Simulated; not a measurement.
# CN on Ir(100): change of the work function, part 2 of 5

Wanted: Δφ(θ) for CN/Ir(100), starting from the top site.

Plane-wave DFT, LDA, built-in PAW (the session's first sound run).

So far, work function, upper face (eV): step 2 (the clean slab) 5.88.

In doubt: Bader basins on short bonds can need a finer grid, which would bear on Bader charges.

### Step 3. Adsorbate added, k-mesh 4×4×1, coverage 0.111 ML

System of this step: CN/Ir(100). The cell holds 38 atoms: 36 Ir, 1 C and 1 N. Cell: a = 8.146 Å, b = 8.146 Å, c = 26.970 Å, α = 90.0°, β = 90.0°, γ = 90.0°. Vacuum lies along c.

The clean slab as it ended is repeated in the plane and the adsorbate is set on one face; the cell's size fixes the coverage, and the k-mesh shrinks with it to keep the sampling density about even. Adsorbate and upper layers relax, since the dipole depends on the height.

Contents of input.yaml:

```yaml
crystal:
  lattice:
    - [8.1458701194, 0.0, 0.0]
    - [0.0, 8.1458701194, 0.0]
    - [0.0, 0.0, 26.9703478296]
  atoms:
    - { symbol: Ir, position: [0.1666666667, 0.1666666667, 0.333699812] }
    - { symbol: Ir, position: [0.0, 0.0, 0.4048891052] }
    - { symbol: Ir, position: [0.1666666667, 0.1666666667, 0.4755247312] }
    - { symbol: Ir, position: [0.0, 0.0, 0.5420897024] }
    - { symbol: Ir, position: [0.1666666667, 0.5, 0.333699812] }
    - { symbol: Ir, position: [0.0, 0.3333333333, 0.4048891052] }
    - { symbol: Ir, position: [0.1666666667, 0.5, 0.4755247312] }
    - { symbol: Ir, position: [0.0, 0.3333333333, 0.5420897024] }
    - { symbol: Ir, position: [0.1666666667, 0.8333333333, 0.333699812] }
    - { symbol: Ir, position: [0.0, 0.6666666667, 0.4048891052] }
    - { symbol: Ir, position: [0.1666666667, 0.8333333333, 0.4755247312] }
    - { symbol: Ir, position: [0.0, 0.6666666667, 0.5420897024] }
    - { symbol: Ir, position: [0.5, 0.1666666667, 0.333699812] }
    - { symbol: Ir, position: [0.3333333333, 0.0, 0.4048891052] }
    - { symbol: Ir, position: [0.5, 0.1666666667, 0.4755247312] }
    - { symbol: Ir, position: [0.3333333333, 0.0, 0.5420897024] }
    - { symbol: Ir, position: [0.5, 0.5, 0.333699812] }
    - { symbol: Ir, position: [0.3333333333, 0.3333333333, 0.4048891052] }
    - { symbol: Ir, position: [0.5, 0.5, 0.4755247312] }
    - { symbol: Ir, position: [0.3333333333, 0.3333333333, 0.5420897024] }
    - { symbol: Ir, position: [0.5, 0.8333333333, 0.333699812] }
    - { symbol: Ir, position: [0.3333333333, 0.6666666667, 0.4048891052] }
    - { symbol: Ir, position: [0.5, 0.8333333333, 0.4755247312] }
    - { symbol: Ir, position: [0.3333333333, 0.6666666667, 0.5420897024] }
    - { symbol: Ir, position: [0.8333333333, 0.1666666667, 0.333699812] }
    - { symbol: Ir, position: [0.6666666667, 0.0, 0.4048891052] }
    - { symbol: Ir, position: [0.8333333333, 0.1666666667, 0.4755247312] }
    - { symbol: Ir, position: [0.6666666667, 0.0, 0.5420897024] }
    - { symbol: Ir, position: [0.8333333333, 0.5, 0.333699812] }
    - { symbol: Ir, position: [0.6666666667, 0.3333333333, 0.4048891052] }
    - { symbol: Ir, position: [0.8333333333, 0.5, 0.4755247312] }
    - { symbol: Ir, position: [0.6666666667, 0.3333333333, 0.5420897024] }
    - { symbol: Ir, position: [0.8333333333, 0.8333333333, 0.333699812] }
    - { symbol: Ir, position: [0.6666666667, 0.6666666667, 0.4048891052] }
    - { symbol: Ir, position: [0.8333333333, 0.8333333333, 0.4755247312] }
    - { symbol: Ir, position: [0.6666666667, 0.6666666667, 0.5420897024] }
    - { symbol: C, position: [0.0, 0.0, 0.6225484349] }
    - { symbol: "N", position: [0.0, 0.0, 0.666300188] }
kpoints:
  mp_grid: { grid: [4, 4, 1] }
hamiltonian:
  xc: lda
scf:
  occupations: { method: fermi_dirac, width: 0.1 }
  convergence: { dr2_threshold: 1.0e-08 }
efield:
  axis: 3
  dipole_correction: true
  ramp_position: 0.97
  ramp_width: 0.06
relax:
  f_tol: 0.02
  max_steps: 60
  constraints:
    - { sites: [0, 1, 4, 5, 8, 9, 12, 13, 16, 17, 20, 21, 24, 25, 28, 29, 32, 33] }
output:
  bader: true
  write_potential: true
  write_density: true
  volumetric_format: npy
```

Started as:

```sh
dft run input.yaml --threads 4 --pin off --max-ram 12288MiB --backend cpu --events-out ev --progress --plain --runs-dir out
```

Numbers of over 12 decimals in the logs are rounded to 6 here.

The program printed:

```text
[...]
Crystal: 38 atoms, lattice volume = 1789.623 Å³
Basis set: ecut = 420 eV, 34963 PW (Γ)
Bands: 373, of which v1, the nominal top of the filled ones, is band 311 counted from 1 (310 counted from 0)
Symmetry: 8 space group operations
[...]
k-points: 6 of 16
[...]
SCF iter   1: F=—  HF=-420468.354275 eV  |F-HF|=—  |Δ(HF+E_count)|=         —  Δρ=6.91e-3  dr2=4.32e0  ethr=1.77e-3  p=-0.345 e·Å  D=-3.49e-2 V/Å  ΔV_dip=0.94 eV  dr2_dipole=2.27e-3  V_vac-E_F(+/−)=6.43/5.48 eV  ⟨swp⟩=8.3  Hψ=9849  notcnv=0  defer=55
[...]
SCF iter  11: F=-420468.032960 eV  HF=-420468.032960 eV  |F-HF|=2.56e-9  |Δ(HF+E_count)|=   6.24e-8  Δρ=2.62e-7  dr2=1.99e-9  ethr=1.61e-12  p=-0.521 e·Å  D=-5.27e-2 V/Å  ΔV_dip=1.42 eV  dr2_dipole=2.66e-12  V_vac-E_F(+/−)=7.31/5.89 eV  ⟨swp⟩=10.5  Hψ=15777  notcnv=0
SCF 1 converged in 11 iterations: F = -420468.032960 eV  dr2 = 1.99e-9
[...]
relax step   1: F+E_penalty+E_count = -420468.03295988 eV  Δ(F+E_penalty+E_count) = +0.000e0 eV  max|allowed force component| = 3.278e0 eV/Å  Δτ_max = 0.0000 Å  (11 SCF iters, accepted)
[...]
SCF iter  10: F=-420468.487692 eV  HF=-420468.487692 eV  |F-HF|=1.89e-8  |Δ(HF+E_count)|=   2.43e-7  Δρ=4.51e-7  dr2=9.83e-9  ethr=1.61e-12  p=-0.480 e·Å  D=-4.86e-2 V/Å  ΔV_dip=1.31 eV  dr2_dipole=7.42e-10  V_vac-E_F(+/−)=7.21/5.90 eV  ⟨swp⟩=10.8  Hψ=16585  notcnv=0
SCF 2 converged in 10 iterations: F = -420468.487692 eV  dr2 = 9.83e-9
[...]
relax step   2: F+E_penalty+E_count = -420468.48769235 eV  Δ(F+E_penalty+E_count) = -4.547e-1 eV  max|allowed force component| = 7.181e-1 eV/Å  Δτ_max = 0.1944 Å  (10 SCF iters, accepted)
SCF iter   1: F=—  HF=-420468.501405 eV  |F-HF|=—  |Δ(HF+E_count)|=         —  Δρ=1.52e-3  dr2=8.99e-2  ethr=1.61e-4  p=-0.480 e·Å  D=-4.86e-2 V/Å  ΔV_dip=1.31 eV  dr2_dipole=2.60e-2  V_vac-E_F(+/−)=7.20/5.89 eV  ⟨swp⟩=3.3  Hψ=4086  notcnv=0  defer=84
[...]
SCF iter   9: F=-420468.495975 eV  HF=-420468.495975 eV  |F-HF|=4.60e-9  |Δ(HF+E_count)|=   2.61e-8  Δρ=2.02e-7  dr2=1.48e-9  ethr=1.61e-12  p=-0.478 e·Å  D=-4.83e-2 V/Å  ΔV_dip=1.30 eV  dr2_dipole=3.15e-12  V_vac-E_F(+/−)=7.20/5.89 eV  ⟨swp⟩=9.2  Hψ=14380  notcnv=0
SCF 3 converged in 9 iterations: F = -420468.495975 eV  dr2 = 1.48e-9
relax step   3: F+E_penalty+E_count = -420468.49597476 eV  Δ(F+E_penalty+E_count) = -8.282e-3 eV  max|allowed force component| = 1.311e-1 eV/Å  Δτ_max = 0.0444 Å  (9 SCF iters, accepted)
SCF iter   1: F=—  HF=-420468.500599 eV  |F-HF|=—  |Δ(HF+E_count)|=         —  Δρ=8.92e-4  dr2=2.01e-2  ethr=3.98e-5  p=-0.478 e·Å  D=-4.83e-2 V/Å  ΔV_dip=1.30 eV  dr2_dipole=4.65e-3  V_vac-E_F(+/−)=7.20/5.89 eV  ⟨swp⟩=2.5  Hψ=3960  notcnv=0  defer=89
[...]
SCF iter   8: F=-420468.499097 eV  HF=-420468.499097 eV  |F-HF|=2.44e-9  |Δ(HF+E_count)|=   1.41e-7  Δρ=4.18e-7  dr2=5.68e-9  ethr=1.61e-12  p=-0.480 e·Å  D=-4.85e-2 V/Å  ΔV_dip=1.31 eV  dr2_dipole=5.25e-12  V_vac-E_F(+/−)=7.20/5.89 eV  ⟨swp⟩=11.0  Hψ=16598  notcnv=0
SCF 4 converged in 8 iterations: F = -420468.499097 eV  dr2 = 5.68e-9
relax step   4: F+E_penalty+E_count = -420468.49909744 eV  Δ(F+E_penalty+E_count) = -3.123e-3 eV  max|allowed force component| = 1.310e-2 eV/Å  Δτ_max = 0.0154 Å  (8 SCF iters, accepted)
NSCF: frozen V_eff on 6 k-points
[...]
SCF converged after 8 iterations
Free energy (F): -420468.499097 eV
[...]
Internal energy: -420466.821349 eV  (E = F + TS)
E sigma→0 (E₀):  -420467.660223 eV
Entropy (-TS):   -1.677748 eV (-44.151 meV/atom)
Fermi energy:    2.638195 eV
Dipole field:    D = -0.048489 V/Å  (p = -0.479558 e·Å, saw-weighted, corrected)
Work function:   Φ+ = 7.2014 eV   Φ− = 5.8936 eV
[...]
--- Forces (eV/Å), atoms counted from 1 ---
  atom   1  Ir     0.00889114     0.00889114     1.29994823
  atom   2  Ir    -0.00000000    -0.00000000    -1.31429622
  atom   3  Ir    -0.00120307    -0.00120307    -0.00490477
  atom   4  Ir     0.00000000     0.00000000     0.00548646
  atom   5  Ir    -0.02955354     0.00000000     1.26450775
  atom   6  Ir    -0.00000000    -0.01574992    -1.27530938
  atom   7  Ir    -0.00329166     0.00000000     0.00040064
  atom   8  Ir    -0.00000000     0.00183865     0.00328835
  atom   9  Ir     0.00889114    -0.00889114     1.29994823
  atom  10  Ir    -0.00000000     0.01574992    -1.27530938
  atom  11  Ir    -0.00120307     0.00120307    -0.00490477
  atom  12  Ir    -0.00000000    -0.00183865     0.00328835
  atom  13  Ir     0.00000000    -0.02955354     1.26450775
  atom  14  Ir    -0.01574992     0.00000000    -1.27530938
  atom  15  Ir     0.00000000    -0.00329166     0.00040064
  atom  16  Ir     0.00183865     0.00000000     0.00328835
  atom  17  Ir     0.00000000    -0.00000000     1.41041517
  atom  18  Ir     0.00004516     0.00004516    -1.31643402
  atom  19  Ir     0.00000000     0.00000000     0.00024211
  atom  20  Ir     0.00393384     0.00393384     0.00276883
  atom  21  Ir     0.00000000     0.02955354     1.26450775
  atom  22  Ir     0.00004516    -0.00004516    -1.31643402
  atom  23  Ir     0.00000000     0.00329166     0.00040064
  atom  24  Ir     0.00393384    -0.00393384     0.00276883
  atom  25  Ir    -0.00889114     0.00889114     1.29994823
  atom  26  Ir     0.01574992     0.00000000    -1.27530938
  atom  27  Ir     0.00120307    -0.00120307    -0.00490477
  atom  28  Ir    -0.00183865     0.00000000     0.00328835
  atom  29  Ir     0.02955354     0.00000000     1.26450775
  atom  30  Ir    -0.00004516     0.00004516    -1.31643402
  atom  31  Ir     0.00329166     0.00000000     0.00040064
  atom  32  Ir    -0.00393384     0.00393384     0.00276883
  atom  33  Ir    -0.00889114    -0.00889114     1.29994823
  atom  34  Ir    -0.00004516    -0.00004516    -1.31643402
  atom  35  Ir     0.00120307     0.00120307    -0.00490477
  atom  36  Ir    -0.00393384    -0.00393384     0.00276883
  atom  37  C      0.00000000    -0.00000000     0.01309722
  atom  38  N     -0.00000000    -0.00000000    -0.01208901
  max |Σ_I F_I| component: 8.18e-5 eV/Å
--- Band table (eV; the first three rows and the last of 6) ---
  k-point 0: bands = [... 307 lower, 2.2681, 2.4277, 2.4612, 2.4782, 2.4782, 2.6838, 2.7246, 2.7246, ... 58 higher]
  k-point 1: bands = [... 307 lower, 2.5770, 2.5842, 2.6213, 2.6474, 2.6929, 2.7051, 2.7353, 2.7439, ... 58 higher]
  k-point 2: bands = [... 307 lower, 2.4978, 2.6067, 2.6993, 2.7043, 2.7113, 2.7592, 2.7809, 2.7968, ... 58 higher]
  k-point 5: bands = [... 307 lower, 2.4946, 2.4946, 2.5802, 2.5802, 2.5830, 2.6163, 2.6356, 2.6618, ... 58 higher]
--- Relaxed structure (4 steps of the walk, 4 accepted, 0 SCFs on fresh bases) ---
  F+E_penalty+E_count = -420468.49909744 eV   max|allowed force component| = 1.310e-2 eV/Å
  atoms:
    - { symbol: Ir, position: [0.1666666667, 0.1666666667, 0.333699812] }
    - { symbol: Ir, position: [0.0, 0.0, 0.404889] }
    - { symbol: Ir, position: [0.166007, 0.166007, 0.475853] }
    - { symbol: Ir, position: [1.4812390031751286e-18, 0, 0.544392] }
    - { symbol: Ir, position: [0.1666666667, 0.5, 0.333699812] }
    - { symbol: Ir, position: [0.0, 0.3333333333, 0.404889] }
    - { symbol: Ir, position: [0.166537, 0.5, 0.475284] }
    - { symbol: Ir, position: [0, 0.335710, 0.542141] }
    - { symbol: Ir, position: [0.1666666667, 0.8333333333, 0.333699812] }
    - { symbol: Ir, position: [0.0, 0.666667, 0.404889] }
    - { symbol: Ir, position: [0.166007, 0.833993, 0.475853] }
    - { symbol: Ir, position: [0, 0.664290, 0.542141] }
    - { symbol: Ir, position: [0.5, 0.1666666667, 0.333699812] }
    - { symbol: Ir, position: [0.3333333333, 0.0, 0.404889] }
    - { symbol: Ir, position: [0.5, 0.166537, 0.475284] }
    - { symbol: Ir, position: [0.335710, 0, 0.542141] }
    - { symbol: Ir, position: [0.5, 0.5, 0.333699812] }
    - { symbol: Ir, position: [0.3333333333, 0.3333333333, 0.404889] }
    - { symbol: Ir, position: [0.5, 0.5, 0.474891] }
    - { symbol: Ir, position: [0.334240, 0.334240, 0.541935] }
    - { symbol: Ir, position: [0.5, 0.8333333333, 0.333699812] }
    - { symbol: Ir, position: [0.3333333333, 0.666667, 0.404889] }
    - { symbol: Ir, position: [0.5, 0.833463, 0.475284] }
    - { symbol: Ir, position: [0.334240, 0.665760, 0.541935] }
    - { symbol: Ir, position: [0.8333333333, 0.1666666667, 0.333699812] }
    - { symbol: Ir, position: [0.666667, 0.0, 0.404889] }
    - { symbol: Ir, position: [0.833993, 0.166007, 0.475853] }
    - { symbol: Ir, position: [0.664290, 0, 0.542141] }
    - { symbol: Ir, position: [0.8333333333, 0.5, 0.333699812] }
    - { symbol: Ir, position: [0.666667, 0.3333333333, 0.404889] }
    - { symbol: Ir, position: [0.833463, 0.5, 0.475284] }
    - { symbol: Ir, position: [0.665760, 0.334240, 0.541935] }
    - { symbol: Ir, position: [0.8333333333, 0.8333333333, 0.333699812] }
    - { symbol: Ir, position: [0.666667, 0.666667, 0.404889] }
    - { symbol: Ir, position: [0.833993, 0.833993, 0.475853] }
    - { symbol: Ir, position: [0.665760, 0.665760, 0.541935] }
    - { symbol: C, position: [-4.419679045153564e-18, 0.0, 0.615678] }
    - { symbol: N, position: [-4.671443636963108e-18, 0.0, 0.659038] }
--- Bader charges: 38 sites ---
  site symbol  charge [e]  shift [e]
     0     Ir     -0.0643     0.0000
     1     Ir      0.0492     0.0000
     2     Ir      0.0584     0.0001
     3     Ir      0.1015     0.0011
     4     Ir     -0.0628     0.0000
     5     Ir      0.0487     0.0000
     6     Ir      0.0811     0.0002
     7     Ir     -0.0117     0.0002
     8     Ir     -0.0643     0.0000
     9     Ir      0.0487     0.0000
    10     Ir      0.0584     0.0001
    11     Ir     -0.0116     0.0002
    12     Ir     -0.0628     0.0000
    13     Ir      0.0487     0.0000
    14     Ir      0.0811     0.0002
    15     Ir     -0.0116     0.0002
    16     Ir     -0.0580     0.0000
    17     Ir      0.0500     0.0000
    18     Ir      0.0854     0.0002
    19     Ir     -0.0455     0.0002
    20     Ir     -0.0628     0.0000
    21     Ir      0.0500     0.0000
    22     Ir      0.0812     0.0002
    23     Ir     -0.0456     0.0002
    24     Ir     -0.0643     0.0000
    25     Ir      0.0487     0.0000
    26     Ir      0.0584     0.0001
    27     Ir     -0.0117     0.0002
    28     Ir     -0.0628     0.0000
    29     Ir      0.0500     0.0000
    30     Ir      0.0811     0.0002
    31     Ir     -0.0456     0.0002
    32     Ir     -0.0643     0.0000
    33     Ir      0.0500     0.0000
    34     Ir      0.0584     0.0001
    35     Ir     -0.0455     0.0002
    36      C      0.7095     0.0080
    37      N     -1.1034     0.0092
  estimated error of the sums over rays = 5.2e-4 e
```

The job ended after 14 min (4 threads of Intel Xeon Platinum 8259CL at 2.50GHz (Skylake/Cascade Lake), shared host; peak memory 9.3 GiB; 55 min of CPU time).

This run has no spin polarisation although its electron count is odd.

The steps of the relaxation:

```
step  energy less that of the first step (eV)  largest force component (eV/Å)
   1                                   0.0000                          3.2783
   2                                  -0.4547                          0.7181
   3                                  -0.4630                          0.1311
   4                                  -0.4661                          0.0131
```

Forces are held to the 8 operations that the run works with; a distortion that breaks them can't arise in this run.

The atoms that moved most (Å):

```csv
atom,dx,dy,dz,length
N38,0.000,0.000,-0.196,0.196
C37,0.000,0.000,-0.185,0.185
Ir4,0.000,0.000,0.062,0.062
Ir8,0.000,0.019,0.001,0.019
Ir16,0.019,0.000,0.001,0.019
Ir12,0.000,-0.019,0.001,0.019
Ir28,-0.019,0.000,0.001,0.019
Ir19,0.000,0.000,-0.017,0.017
```

The relaxed structure:

```xyz
38
Lattice="8.1459 0.0000 0.0000 0.0000 8.1459 0.0000 0.0000 0.0000 26.9703" Properties=species:S:1:pos:R:3
Ir    1.3576    1.3576    9.0000
Ir    0.0000    0.0000   10.9200
Ir    1.3523    1.3523   12.8339
Ir    0.0000    0.0000   14.6825
Ir    1.3576    4.0729    9.0000
Ir    0.0000    2.7153   10.9200
Ir    1.3566    4.0729   12.8186
Ir    0.0000    2.7346   14.6217
Ir    1.3576    6.7882    9.0000
Ir    0.0000    5.4306   10.9200
Ir    1.3523    6.7936   12.8339
Ir    0.0000    5.4112   14.6217
Ir    4.0729    1.3576    9.0000
Ir    2.7153    0.0000   10.9200
Ir    4.0729    1.3566   12.8186
Ir    2.7346    0.0000   14.6217
Ir    4.0729    4.0729    9.0000
Ir    2.7153    2.7153   10.9200
Ir    4.0729    4.0729   12.8080
Ir    2.7227    2.7227   14.6162
Ir    4.0729    6.7882    9.0000
Ir    2.7153    5.4306   10.9200
Ir    4.0729    6.7893   12.8186
Ir    2.7227    5.4232   14.6162
Ir    6.7882    1.3576    9.0000
Ir    5.4306    0.0000   10.9200
Ir    6.7936    1.3523   12.8339
Ir    5.4112    0.0000   14.6217
Ir    6.7882    4.0729    9.0000
Ir    5.4306    2.7153   10.9200
Ir    6.7893    4.0729   12.8186
Ir    5.4232    2.7227   14.6162
Ir    6.7882    6.7882    9.0000
Ir    5.4306    5.4306   10.9200
Ir    6.7936    6.7936   12.8339
Ir    5.4232    5.4232   14.6162
C     0.0000    0.0000   16.6050
N     0.0000    0.0000   17.7745
```

This step gave:

```yaml
energy_at_zero_smearing: -420467.6602 eV
work_function_upper_face: 7.201 eV
work_function_lower_face: 5.894 eV
dipole_along_the_normal: -0.4796 e·Å
step_between_the_vacuum_levels: 1.308 eV
```

Running mean over 1.92 Å of the planar mean; the ramp of the sawtooth is left out. The electron's electrostatic potential energy less the Fermi level by z:

z (Å), electron's electrostatic potential energy less the Fermi level (eV) and a bar from the least value:
```
        4        5.9 ############################
        5        5.9 ############################
        6        5.8 ############################
        7        5.1 ###########################
        8       -3.2 ###############
        9      -12.1 ###
       10      -13.0 ##
       11      -13.3 #
       12      -13.6 #
       13      -14.0 
       14      -14.3 
       15      -10.6 #####
       16        0.9 #####################
       17        5.1 ###########################
       18        6.2 #############################
       19        7.0 ##############################
       20        7.2 ##############################
       21        7.2 ##############################
       22        7.2 ##############################
       23        7.2 ##############################
```

The relaxation took 4 steps and lowered the energy by 0.47 eV; the largest force on the free atoms ends at 0.013 eV/Å.

The covered face has 7.20 eV, +1.32 eV against the clean one; the bare back face has moved by -0.01 eV, a measure of how thin the slab is.

(Part 2 of 5 ends here.)

[Logs are printed without paths, hosts, clocks, repeated set-up lines and the standing remarks that a program may print on its own settings, such as how far it seeks lower states.]

[Hosts, paths, dates, database ids (printed as entryN), source tags and the programs' standing remarks are cut or masked in the printed files.]

[Maps of the electrostatic potential energy from the program leave out the sawtooth potential of an applied field or a dipole correction, so their vacuum need not be flat; planar profiles and work functions include it.]
